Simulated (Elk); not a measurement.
# CmPd3 with and without a Hubbard term

Aim: see how the moments of CmPd3 follow the form and size of the Hubbard term.

Program: Elk 11.2.3 (patched build). Level of theory: LDA (von Barth-Hedin); all-electron APW+lo, Dirac cores, scalar-relativistic bands with second-variational spin-orbit coupling. Results are calculated unless marked as measured.

## (1) Set-up

It takes space group Pm-3m (No. 221, cubic). Conventional cell: a = 4.147 Å, b = 4.147 Å, c = 4.147 Å, α = 90.00°, β = 90.00°, γ = 90.00°. Nearest to Cm lie 12 Pd at 2.93 Å. Pd has 4 Cm at 2.93 Å and 8 Pd at 2.93 Å nearest. Farther neighbours are not listed.

The settings of this session are not all sound (see the inputs), so it shows what such settings give, not the properties of the crystal.

## (2) No U

The run without a Hubbard term is the reference.

Moments are seeded by fields in the spheres (the last three columns under atoms), set against the wanted direction and reduced each loop.

The input, elk.in:

```
tasks
  0
  15

xctype
  5

rgkmax
  7.0

nempty
  10

swidth
  0.001

reducebf
  0.7

epsengy
  1e-05

maxscl
  150

lmaxi
  3

spincore
  .true.

spinorb
  .true.

cmagz
  .true.

spinpol
  .true.

sppath
  './'

avec
  7.83669423882 0.00000000000 0.00000000000
  0.00000000000 7.83669423882 0.00000000000
  0.00000000000 0.00000000000 7.83669423882

atoms
  2
  'Cm.in'
  1
  0.0000000000 0.0000000000 0.0000000000   0.000000 0.000000 -0.750000
  'Pd.in'
  3
  0.0000000000 0.5000000000 0.5000000000   0.000000 0.000000 0.000000
  0.5000000000 0.0000000000 0.5000000000   0.000000 0.000000 0.000000
  0.5000000000 0.5000000000 0.0000000000   0.000000 0.000000 0.000000

ngridk
  6 6 6
```

On the command line:

```sh
$ OMP_NUM_THREADS=16 elk
```

Numbers of over 12 decimals in the logs are rounded to 6 here.

Log:

```text
Warning(chksvso): spin-orbit splittings by the second variation are low [figures from our tests cut]: local-orbitals by j (lorbdm 7 and 8, zora) mend levels alone
Warning(init1): few empty states an atom for a second variation :    10.00000000
 they are its basis, with spin, DFT+U, afieldc (12 by default), in Hartree-Fock and RDMFT; 30 and more for pressures

--- INFO.OUT ---
┌─────────────────────────┐
│ Elk code version 11.2.3 │
└─────────────────────────┘

All units are atomic (Hartree, Bohr, etc.)

┌─────────────────────────────────────────────────┐
│ Ground-state run starting from atomic densities │
└─────────────────────────────────────────────────┘

Lattice vectors :
   7.836694239       0.000000000       0.000000000
   0.000000000       7.836694239       0.000000000
   0.000000000       0.000000000       7.836694239

Species : 1 (Cm)
 parameters loaded from : Cm.in
 name : curium
 nuclear charge    :   -96.00000000
 electronic charge :    96.00000000
 atomic mass :    450253.4561
 muffin-tin radius :    2.941810521
 number of radial points in muffin-tin :    797
 inner part over the whole radius :   0.9873679376E-02
 number on inner part of muffin-tin    :    574
 approximate nuclear radius :   0.1109296213E-03
 number of mesh points to nuclear radius :    305
 atomic positions (lattice), magnetic fields (Cartesian) :
  1 :   0.00000000  0.00000000  0.00000000    0.00000000  0.00000000 -0.75000000

Species : 2 (Pd)
 parameters loaded from : Pd.in
 name : palladium
 nuclear charge    :   -46.00000000
 electronic charge :    46.00000000
 atomic mass :    193991.7927
 muffin-tin radius :    2.549569118
 number of radial points in muffin-tin :    497
 inner part over the whole radius :   0.9684691678E-02
 number on inner part of muffin-tin    :    353
 approximate nuclear radius :   0.8586907259E-04
 number of mesh points to nuclear radius :    177
 atomic positions (lattice), magnetic fields (Cartesian) :
  1 :   0.00000000  0.50000000  0.50000000    0.00000000  0.00000000  0.00000000
  2 :   0.50000000  0.00000000  0.50000000    0.00000000  0.00000000  0.00000000
  3 :   0.50000000  0.50000000  0.00000000    0.00000000  0.00000000  0.00000000

Total number of atoms per unit cell :    4
Total muffin-tin volume :    314.9051805
 ratio of muffin-tin to unit cell volume :   0.6543062942

Spin treatment :
 spin-polarised
 spin-orbit coupling
 spin-polarised core states
 global magnetic field (Cartesian) :    0.000000000       0.000000000       0.000000000
 collinear magnetisation in z-direction

Number of Bravais lattice symmetries :   48
Number of crystal symmetries         :    8
Crystal has inversion symmetry
Real symmetric eigensolver will be used

k-point grid :      6     6     6
k-point offset :    0.000000000       0.000000000       0.000000000
k-point set is reduced with full crystal symmetry group
Total number of k-points :       44

Muffin-tin radius times maximum |G+k| :    7.000000000
 using average radius
Maximum |G+k| for APW functions       :    2.643874486
Maximum (1/2)|G+k|²                   :    3.495036149
Maximum |G| for potential and density :    12.00000000
Constant for pseudocharge density :    9
 order of it for each species :   16  16
 order of it for pair densities of each species (exact exchange by exxq0 0: 16) :   12   9
Radial integration step length :    1

G-vector grid sizes :     30    30    30
Number of G-vectors :    13997

Maximum angular momentum used for
 APW functions            :    8
 outer part of muffin-tin :    6
 inner part of muffin-tin :    3

Number of empty states         :     40
Total number of valence states :    154
Total number of core states    :    162

Third-order local-orbitals added for an l without core states : T
Total number of local-orbitals :     81

Exchange-correlation functional :      5     0     0
 von Barth-Hedin, J. Phys. C 5, 1629 (1972)
 gradient requirement :    0
 local density approximation (LDA)

Smearing type :    3
 Fermi-Dirac
Smearing width :   0.1000000000E-02
Effective electronic temperature (K) :    315.7750248

Mixing type :    3
 Broyden mixing, J. Phys. A: Math. Gen. 17, L317 (1984)

Kohn-Sham potential initialised from atomic data

┌──────────────────────────────┐
│ Self-consistent loop started │
└──────────────────────────────┘

┌─────────────────┐
│ Loop number : 1 │
└─────────────────┘

Energies :
 Fermi                       :     0.152469
 sum of occupied eigenvalues :     -28919.984583325
 electron kinetic            :      55246.629725047
 core electron kinetic       :      54530.613495215
 Coulomb                     :     -100798.34082685
 Coulomb potential           :     -82813.809788106
 nuclear-nuclear             :     -4274.1160864826
 electron-nuclear            :     -110349.35833786
 Hartree                     :      13825.133597490
 Madelung                    :     -59391.435932795
 xc potential                :     -1352.6013454007
 xc effective B-field        :    -0.72801128070322E-01
 external B-field            :      0.000000
 exchange                    :     -897.16107058054
 correlation                 :     -27.113938258215
 electron entropic           :    -0.10197698122670E-02
 total energy                :     -46475.987130410
 (external B-field energy excluded from total)

Density of states at Fermi energy :    313.2005191
 (states/Hartree/unit cell)

Estimated indirect band gap :   0.9908500434E-04
 from k-point 24 to k-point 12
Estimated direct band gap   :   0.1280481659E-02
 at k-point 10

Charges :
 core                        :    162.0000000
 valence                     :    72.00000000
 interstitial                :    5.658415917
 muffin-tins (core leakage)
  species : 1 (Cm)
   atom 1                    :    99.46816876     (  0.4891576880E-04)
  species : 2 (Pd)
   atom 1                    :    42.95167898     ( -0.1103777053E-04)
   atom 2                    :    42.95167898     ( -0.1103777053E-04)
   atom 3                    :    42.97005735     ( -0.1103777053E-04)
 total in muffin-tins        :    228.3415841
 total calculated charge     :    233.9975218
 total charge                :    234.0000000
 error                       :   0.2478150844E-02

Moments :
 interstitial                :   0.6734670279E-01
 muffin-tins
  species : 1 (Cm)
   atom 1                    :    2.950241931
  species : 2 (Pd)
   atom 1                    :   0.1667247842
   atom 2                    :   0.1667247842
   atom 3                    :   0.1471036839
 total in muffin-tins        :    3.430795183
 total moment                :    3.498141886

[... earlier loops left out ...]

┌──────────────────┐
│ Loop number : 26 │
└──────────────────┘

Energies :
 Fermi                       :     0.262954
 sum of occupied eigenvalues :     -28900.968342005
 electron kinetic            :      55254.568831834
 core electron kinetic       :      54536.808177920
 Coulomb                     :     -100811.08907657
 Coulomb potential           :     -82928.753376798
 nuclear-nuclear             :     -4274.1160864826
 electron-nuclear            :     -110262.40390124
 Hartree                     :      13725.430911153
 Madelung                    :     -59346.712388166
 xc potential                :     -1226.4058261952
 xc effective B-field        :    -0.377968
 external B-field            :      0.000000
 exchange                    :     -898.29934815121
 correlation                 :     -27.126537055916
 electron entropic           :    -0.33445472857731E-03
 total energy                :     -46481.946464393
 (external B-field energy excluded from total)

Density of states at Fermi energy :    104.6040910
 (states/Hartree/unit cell)

Estimated indirect band gap :   0.1161742453E-02
 from k-point 30 to k-point 17
Estimated direct band gap   :   0.5066681536E-02
 at k-point 24

Charges :
 core                        :    162.0000000
 valence                     :    72.00000000
 interstitial                :    4.570734000
 muffin-tins (core leakage)
  species : 1 (Cm)
   atom 1                    :    94.45722485     (  0.4700440167E-04)
  species : 2 (Pd)
   atom 1                    :    44.99097687     ( -0.1103829258E-04)
   atom 2                    :    44.99097687     ( -0.1103829258E-04)
   atom 3                    :    44.99008741     ( -0.1103829363E-04)
 total in muffin-tins        :    229.4292660
 total calculated charge     :    233.9974711
 total charge                :    234.0000000
 error                       :   0.2528923198E-02

Moments :
 interstitial                :   0.6419667421E-01
 muffin-tins
  species : 1 (Cm)
   atom 1                    :    6.292258882
  species : 2 (Pd)
   atom 1                    :   0.3495813594E-01
   atom 2                    :   0.3495813594E-01
   atom 3                    :   0.3569485678E-01
 total in muffin-tins        :    6.397870011
 total moment                :    6.462066685

┌──────────────────────────────┐
│ Self-consistent loop stopped │
└──────────────────────────────┘

Wrote STATE.OUT
```

Wall time 2.6 min (16 threads of Arm Neoverse N1, shared host); peak memory 1.5 GiB.

Spin moment in the muffin-tin sphere by atom:

| atom | spin moment in the muffin-tin sphere (μB) |
| --- | --- |
| Cm1 | 6.29 |
| Pd2 | 0.03 |
| Pd3 | 0.03 |
| Pd4 | 0.04 |

Read from the output:

```
density of states at the Fermi level : 3.844 states/eV/cell
moment between the spheres           : 0.06420 μB
magnetization                        : 6.462 μB
final state                          : ferromagnetic
```

After 26 cycles the largest moment stands at 6.29 μB.

Orbital moment <L> in the sphere by atom:

| atom | x (μB) | y (μB) | z (μB) | size |
| --- | --- | --- | --- | --- |
| Cm1 | 0.000 | 0.000 | 0.218 | 0.218 |
| Pd2 | 0.000 | 0.000 | 0.007 | 0.007 |
| Pd3 | 0.000 | 0.000 | 0.007 | 0.007 |
| Pd4 | 0.000 | 0.000 | 0.011 | 0.011 |

## (3) U = 4.00 eV, J = 0.50 eV on Cm f (fully localised)

Fully localised double counting pushes orbitals towards full or empty, which suits localised shells.

Edit elk.in of step 2 so:

```diff
@@ -3,2 +3,4 @@
   15
+  33
+  73
 
@@ -40,2 +42,5 @@
 
+tmwrite
+  .true.
+
 sppath
@@ -61 +66,12 @@
   6 6 6
+
+dft+u
+  1 1
+  1 3 0.146997 0.018375
+
+plot3d
+  0 0 0
+  1 0 0
+  0 1 0
+  0 0 1
+  21 21 21
```

On the command line:

```sh
$ OMP_NUM_THREADS=16 elk
```

Log:

```text
Warning(gndstate): forces or DFT+U at lmaxo under 8 : 6
  [figures from our tests cut]: type lmaxo 8 and lmaxapw 10
Warning(init1): few empty states an atom for a second variation :    10.00000000
 they are its basis, with spin, DFT+U, afieldc (12 by default), in Hartree-Fock and RDMFT; 30 and more for pressures
Warning(chksvso): spin-orbit splittings by the second variation are low [figures from our tests cut]: local-orbitals by j (lorbdm 7 and 8, zora) mend levels alone

--- INFO.OUT ---
┌─────────────────────────┐
│ Elk code version 11.2.3 │
└─────────────────────────┘

All units are atomic (Hartree, Bohr, etc.)

┌─────────────────────────────────────────────────┐
│ Ground-state run starting from atomic densities │
└─────────────────────────────────────────────────┘

Lattice vectors :
   7.836694239       0.000000000       0.000000000
   0.000000000       7.836694239       0.000000000
   0.000000000       0.000000000       7.836694239

Species : 1 (Cm)
 muffin-tin radius :    2.941810521
 atomic positions (lattice), magnetic fields (Cartesian) :
  1 :   0.00000000  0.00000000  0.00000000    0.00000000  0.00000000 -0.75000000

Species : 2 (Pd)
 muffin-tin radius :    2.549569118
 atomic positions (lattice), magnetic fields (Cartesian) :
  1 :   0.00000000  0.50000000  0.50000000    0.00000000  0.00000000  0.00000000
  2 :   0.50000000  0.00000000  0.50000000    0.00000000  0.00000000  0.00000000
  3 :   0.50000000  0.50000000  0.00000000    0.00000000  0.00000000  0.00000000

Total number of atoms per unit cell :    4
Total muffin-tin volume :    314.9051805
 ratio of muffin-tin to unit cell volume :   0.6543062942

Spin treatment :
 spin-polarised
 spin-orbit coupling
 spin-polarised core states
 global magnetic field (Cartesian) :    0.000000000       0.000000000       0.000000000
 collinear magnetisation in z-direction

Number of Bravais lattice symmetries :   48
Number of crystal symmetries         :    8
Crystal has inversion symmetry
Real symmetric eigensolver will be used

k-point grid :      6     6     6
k-point offset :    0.000000000       0.000000000       0.000000000
k-point set is reduced with full crystal symmetry group
Total number of k-points :       44

Muffin-tin radius times maximum |G+k| :    7.000000000
 using average radius
Maximum |G+k| for APW functions       :    2.643874486
Maximum (1/2)|G+k|²                   :    3.495036149
Maximum |G| for potential and density :    12.00000000
Constant for pseudocharge density :    9
 order of it for each species :   16  16
 order of it for pair densities of each species (exact exchange by exxq0 0: 16) :   12   9
Radial integration step length :    1

G-vector grid sizes :     30    30    30
Number of G-vectors :    13997

Maximum angular momentum used for
 APW functions            :    8
 outer part of muffin-tin :    6

Number of empty states         :     40
Total number of valence states :    154
Total number of core states    :    162

Third-order local-orbitals added for an l without core states : T
Total number of local-orbitals :     81

Exchange-correlation functional :      5     0     0
 von Barth-Hedin, J. Phys. C 5, 1629 (1972)
 gradient requirement :    0
 local density approximation (LDA)

DFT+U calculation
 fully localised limit (FLL)
 see Phys. Rev. B 52, R5467 (1995)
 species : 1 (Cm), l = 3, U =   0.14699700, J =   0.01837500

Smearing type :    3
 Fermi-Dirac
Smearing width :   0.1000000000E-02
Effective electronic temperature (K) :    315.7750248

Mixing type :    3
 Broyden mixing, J. Phys. A: Math. Gen. 17, L317 (1984)

Kohn-Sham potential initialised from atomic data

┌──────────────────────────────┐
│ Self-consistent loop started │
└──────────────────────────────┘

[... earlier loops left out ...]

┌──────────────────┐
│ Loop number : 76 │
└──────────────────┘

Energies :
 Fermi                       :     0.263982
 sum of occupied eigenvalues :     -28901.467591223
 electron kinetic            :      55254.185612371
 core electron kinetic       :      54536.692243862
 Coulomb                     :     -100811.17203164
 Coulomb potential           :     -82928.890037368
 nuclear-nuclear             :     -4274.1160864826
 electron-nuclear            :     -110262.38011774
 Hartree                     :      13725.324172580
 Madelung                    :     -59346.727012961
 xc potential                :     -1226.4245146629
 xc effective B-field        :    -0.338635
 external B-field            :      0.000000
 exchange                    :     -898.28075122173
 correlation                 :     -27.130348062939
 DFT+U                       :     0.459002
 electron entropic           :    -0.37378290268600E-03
 total energy                :     -46481.938890024
 (external B-field energy excluded from total)

Density of states at Fermi energy :    122.3155381
 (states/Hartree/unit cell)

Estimated indirect band gap :   0.2570781383E-03
 from k-point 23 to k-point 19
Estimated direct band gap   :   0.1118167655E-02
 at k-point 3

Charges :
 core                        :    162.0000000
 valence                     :    72.00000000
 interstitial                :    4.573957920
 muffin-tins (core leakage)
  species : 1 (Cm)
   atom 1                    :    94.42919544     (  0.4683138917E-04)
  species : 2 (Pd)
   atom 1                    :    44.99931902     ( -0.1103828788E-04)
   atom 2                    :    44.99931902     ( -0.1103828788E-04)
   atom 3                    :    44.99820860     ( -0.1103828795E-04)
 total in muffin-tins        :    229.4260421
 total calculated charge     :    233.9974604
 total charge                :    234.0000000
 error                       :   0.2539557798E-02

Moments :
 interstitial                :  -0.1550970897
 muffin-tins
  species : 1 (Cm)
   atom 1                    :   -5.983754239
  species : 2 (Pd)
   atom 1                    :  -0.3920120386E-01
   atom 2                    :  -0.3920120386E-01
   atom 3                    :  -0.4103393403E-01
 total in muffin-tins        :   -6.103190581
 total moment                :   -6.258287670

┌──────────────────────────────┐
│ Self-consistent loop stopped │
└──────────────────────────────┘

Warning : forces or DFT+U at lmaxo under 8 : 6

Wrote STATE.OUT
```

Run time: 9.9 min. Hardware: 16 threads; peak memory 1.5 GiB; 2 h of CPU time.

Spin moment in the muffin-tin sphere by atom:

| atom | spin moment in the muffin-tin sphere (μB) |
| --- | --- |
| Cm1 | -5.98 |
| Pd2 | -0.04 |
| Pd3 | -0.04 |
| Pd4 | -0.04 |

Read from the output:

- density of states at the Fermi level: 4.495 states/eV/cell
- moment between the spheres: -0.1551 μB
- magnetization: -6.258 μB
- final state: ferromagnetic

The seeded moments ended reversed as a whole, which leaves the pattern as it was.

The largest spin moment is -0.31 μB from that of the first run.

Orbital moment <L> in the sphere by atom:

| atom | x (μB) | y (μB) | z (μB) | size |
| --- | --- | --- | --- | --- |
| Cm1 | 0.000 | 0.000 | -0.466 | 0.466 |
| Pd2 | 0.000 | 0.000 | -0.002 | 0.002 |
| Pd3 | 0.000 | 0.000 | -0.002 | 0.002 |
| Pd4 | 0.000 | 0.000 | 0.001 | 0.001 |

FDU.OUT:

```text

   1   3 : species, l
  0.1469970000     : F^(0)
  0.2190218280     : F^(2)
  0.1463390288     : F^(4)
  0.1082670863     : F^(6)
  0.1469970000     : U
  0.1837500000E-01 : J
```

In eV, for the first corrected species: U = 4.00, J = 0.50.

Tensor moments of the density matrix of the first corrected atom (TENSMOM.OUT, the program's normalisation), largest first:

| k | p | r | magnitude | energy (Ha) |
| --- | --- | --- | --- | --- |
| 0 | 0 | 0 | 7.073 | -0.00237 |
| 0 | 1 | 1 | 5.799 | -0.154 |
| 1 | 1 | 0 | 2.913 | -0.0534 |
| 1 | 1 | 2 | 1.694 | -0.0181 |
| 2 | 1 | 3 | 0.6282 | -0.00229 |
| 1 | 0 | 1 | 0.2374 | -3.5e-4 |
| 2 | 1 | 1 | 0.2361 | -3.2e-4 |
| 3 | 1 | 4 | 0.1963 | -1.8e-4 |
| 2 | 0 | 2 | 0.1464 | 6.4e-7 |
| 4 | 1 | 5 | 0.08127 | -3.1e-5 |

Here k is the rank of the orbital part, p = 1 marks spin, 000 is the shell's charge, 011 its spin, 101 its orbital moment and 110 the spin–orbit term.

(Part 1 of 2 ends here.)

[Logs and program files are shortened in this print: banners, set-up blocks, solver, clock and traceback lines can be left out without a mark of their own.]

[Logs are printed without paths, hosts, clocks, repeated set-up lines and the standing remarks that a program may print on its own settings, such as how far it seeks lower states.]

[Hosts, paths, dates, database ids (printed as entryN), source tags and the programs' standing remarks are cut or masked in the printed files.]

[Where a cell is said to come from a database of computed structures, the database is the Materials Project.]
